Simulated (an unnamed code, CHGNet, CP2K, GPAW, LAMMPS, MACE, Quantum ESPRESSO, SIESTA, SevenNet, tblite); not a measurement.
# Free surface of ionic liquid triethylsulfonium Cl- with Li salt at 450 K (71 atoms) in GPAW, part 2 of 2

How do the settings of GPAW change the result for free surface of ionic liquid triethylsulfonium Cl- with Li salt at 450 K (71 atoms)? A plane-wave run serves as the yardstick.

Program: GPAW 26.7.0; the method stands at each step. Banners, paths, timers and routine set-up lines are dropped from the logs unmarked, and long logs keep their key lines alone; longer cuts are marked.

So far. Step 2 (PBE, LCAO dzp, h 0.2 Å): Forces lie 29 % from the reference's. Step 3 (LDA, LCAO dzp, h 0.2 Å): Against the first run (29 %), the force difference from the reference is 43 %; the model has changed, so this is no error of the program alone.

## 4. PBE, LCAO dzp, h 0.28 Å

Method: Kohn-Sham DFT, PBE, PAW, atomic orbitals (dzp).

run.py reads:

```python
import numpy as np
from ase.io import read
from gpaw import GPAW, FermiDirac

atoms = read("structure.xyz")
atoms.calc = GPAW(
    mode="lcao",
    basis="dzp",
    h=0.28,
    xc="PBE",
    kpts={"size": (1, 1, 1), "gamma": True},
    occupations=FermiDirac(0.05),
    maxiter=200,
    symmetry={"point_group": False},
    txt="gpaw.txt",
)
energy = atoms.get_potential_energy(force_consistent=True)
forces = atoms.get_forces()
print(f"energy {energy:.6f} eV")
print("forces (eV/A)")
for i, (a, f) in enumerate(zip(atoms, forces)):
    print(f"{i:4d} {a.symbol:2s} {f[0]:10.5f} {f[1]:10.5f} {f[2]:10.5f}")
print(f"Fermi level {atoms.calc.get_fermi_level():.4f} eV")
for k in range(len(atoms.calc.get_ibz_k_points())):
    for s in range(atoms.calc.get_number_of_spins()):
        e = atoms.calc.get_eigenvalues(kpt=k, spin=s)
        n = np.searchsorted(e, atoms.calc.get_fermi_level())
        print(f"k {k} spin {s} levels about the Fermi level:", np.round(e[max(n - 6, 0):n], 4).tolist(), "|", np.round(e[n:n + 6], 4).tolist())
```

structure.xyz reads:

```xyz
71
Lattice="8.91343 0.00000 0.00000 0.00000 8.91343 0.00000 0.00000 0.00000 21.57117" Properties=species:S:1:pos:R:3 pbc="T T T"
[... 71 atom lines left out: the same atoms as in the first run ...]
```

On the command line:

```sh
$ OMP_NUM_THREADS=1 python run.py > output.txt
```

Output:

```text
energy -322.435938 eV
forces (eV/A)
   0 C     0.63916    0.55563    0.82021
   1 C     2.00912   -0.40863   -3.69046
   2 S    -0.03861    0.59822   -0.18076
   3 C    -1.70029    1.48329   -2.90666
   4 C     0.61171    0.98939    2.10128
   5 C    -2.58537    0.41759    0.86805
   6 C    -2.32645    1.72279   -0.23997
   7 H    -0.42247   -2.19277   -1.59425
   8 H    -2.43266    0.59417   -0.62667
   9 H     0.30780   -2.72419    1.21886
  10 H    -0.21474    1.34117    1.82292
  11 H    -1.95859    0.41978    2.71226
[...]
66 Cl    0.28272    0.40488    0.24485
  67 Cl    0.21654   -0.07091   -0.66746
  68 Cl   -0.09549   -0.33420   -0.24351
  69 Cl    0.24318    0.26003    0.34388
  70 Li   -0.24158    0.07942   -0.33768
Fermi level -0.4703 eV
k 0 spin 0 levels about the Fermi level: [-2.1098, -1.9722, -1.7832, -0.8151, -0.7116, -0.6705] | [-0.2907, 0.044, 0.1674, 0.3735, 0.578, 0.9235]
```

gpaw.txt:

```text
Input parameters:
  mode=LCAO(),
  basis={'default': 'dzp'},
  h=0.28,
  kpts=MonkhorstPack(size=(1, 1, 1), gamma=True),
  maxiter=200,
  occupations=Occupations(name='fermi-dirac', width=0.05, fixmagmom=False),
  symmetry=Symmetry(point_group=False),
  xc=XC(name='PBE')
[... lines left out ...]
  Fermi-Dirac:
[... lines left out ...]
convergence criteria:
- Maximum [total energy] change in last 3 cyles: 0.0005 eV / valence electron
[... lines left out ...]
Converged in 20 steps
[... lines left out ...]
  Free energy:    -322.435938
[... lines left out ...]
Fermi level: -0.470
[... lines left out ...]
|          0 |       -21.360 |     2.000 |
|        ... |               |           |
|         74 |        -2.297 |     2.000 |
|         75 |        -2.186 |     2.000 |
[...]
|         89 |         1.998 |     0.000 |
|        ... |               |           |
|        102 |         3.900 |     0.000 |
Gap: 0.380 eV
Transition (v -> c):
  (s=0, k=0, n=81, [0.00, 0.00, 0.00]) -> (s=0, k=0, n=82, [0.00, 0.00, 0.00])
No difference between direct/indirect transitions
```

Numbers from this run, and their distance from the reference:

| Quantity | Value |
| --- | --- |
| r.m.s. force component | 1.52 eV/Å |
| r.m.s. difference of force components | 1003 meV/Å |
| longest difference of force vectors | 3057 meV/Å |
| force difference over r.m.s. force | 97.67 % |
| slope of forces against the reference's | 1.119 |
| correlation of force components | 0.7559 |
| gap (highest filled to lowest empty level) | 0.3798 eV |
| gap difference | -0.4449 eV |
| energy less the same-level run's | 199.1 meV/atom |
| r.m.s. force difference from the same-level run | 958.8 meV/Å |

This is a coarse setting, run to see what it loses.

Against the first run (29 %), the force difference from the reference is 98 %: the grid matters here.

The difference per atom is largest on H (2.1 eV/Å on average, against 0.51 on C). The forces add up to 18 eV/Å instead of zero, usually a sign of too coarse a grid.

## 5. All runs compared

Differences are against the plane-wave reference, forces as r.m.s. over components; share is that over the reference's r.m.s. force, slope the least-squares factor from reference forces to these. Total energies of different programs have different zeros and aren't compared.

```
                                  run  Δ force, r.m.s. (meV/Å)  share (%)  slope  Δ gap (eV)
                            reference                        -          -      -           -
          GPAW PBE, LCAO dzp, h 0.2 Å                      301       29.3  1.092      -0.451
          GPAW LDA, LCAO dzp, h 0.2 Å                      436       42.5  1.092      -0.457
GPAW PBE, LCAO dzp, h 0.28 Å (coarse)                     1003       97.7  1.119      -0.445
```

Rows marked coarse were listed beforehand as settings not expected to be converged; some can still land near the reference.

Within one program, basis, potentials and functional, energies share a zero. Each run against its twin at the usual cutoff or grid and solver:

```
                         run               twin  Δ energy (meV/atom)  Δ force, r.m.s. (meV/Å)
GPAW PBE, LCAO dzp, h 0.28 Å  LCAO dzp, h 0.2 Å                  199                      959
```

## 6. Summary of results

| Item | Value |
| --- | --- |
| nearest in forces | GPAW PBE, LCAO dzp, h 0.2 Å, 29 % |

The PBE run in local orbitals, coarse settings apart, differs by 29 % (GPAW PBE, LCAO dzp, h 0.2 Å); basis, grid and potentials can all enter. Rows with another functional or a dispersion term differ by 43 % (GPAW LDA, LCAO dzp, h 0.2 Å), which mixes the change of model with differences of basis and potentials. Runs with settings chosen to be coarse differ by 98 % (GPAW PBE, LCAO dzp, h 0.28 Å), their programs' other errors included. At the same functional, gaps differ from the reference's 0.825 eV by between -0.45 and -0.44 eV. With short bonds to hydrogen, sets of potentials differ among themselves by several per cent in forces even at converged cutoffs, so the reference isn't exact here either. The potentials hold different valence shells: 166 electrons in the reference, 164 in GPAW; this bears on differences. The network of contacts between molecules at the start is that of the classical potential that made the cell, and needn't be the one that DFT or experiment would give. The reference's PBE has no dispersion term, which matters for the binding between molecules or layers. The electronic-structure runs sample only Γ, in a cell whose shortest periodic width is 9 Å.

[Also dropped from logs without a mark: logging warnings of Python, and SIESTA's first energy breakdown and zero terms.]

[Logs are printed without paths, hosts, clocks, repeated set-up lines and the standing remarks that a program may print on its own settings, such as how far it seeks lower states.]

[Hosts, paths, dates, database ids (printed as entryN), source tags and the programs' standing remarks are cut or masked in the printed files.]

[This study's Quantum ESPRESSO runs used version 7.5.]
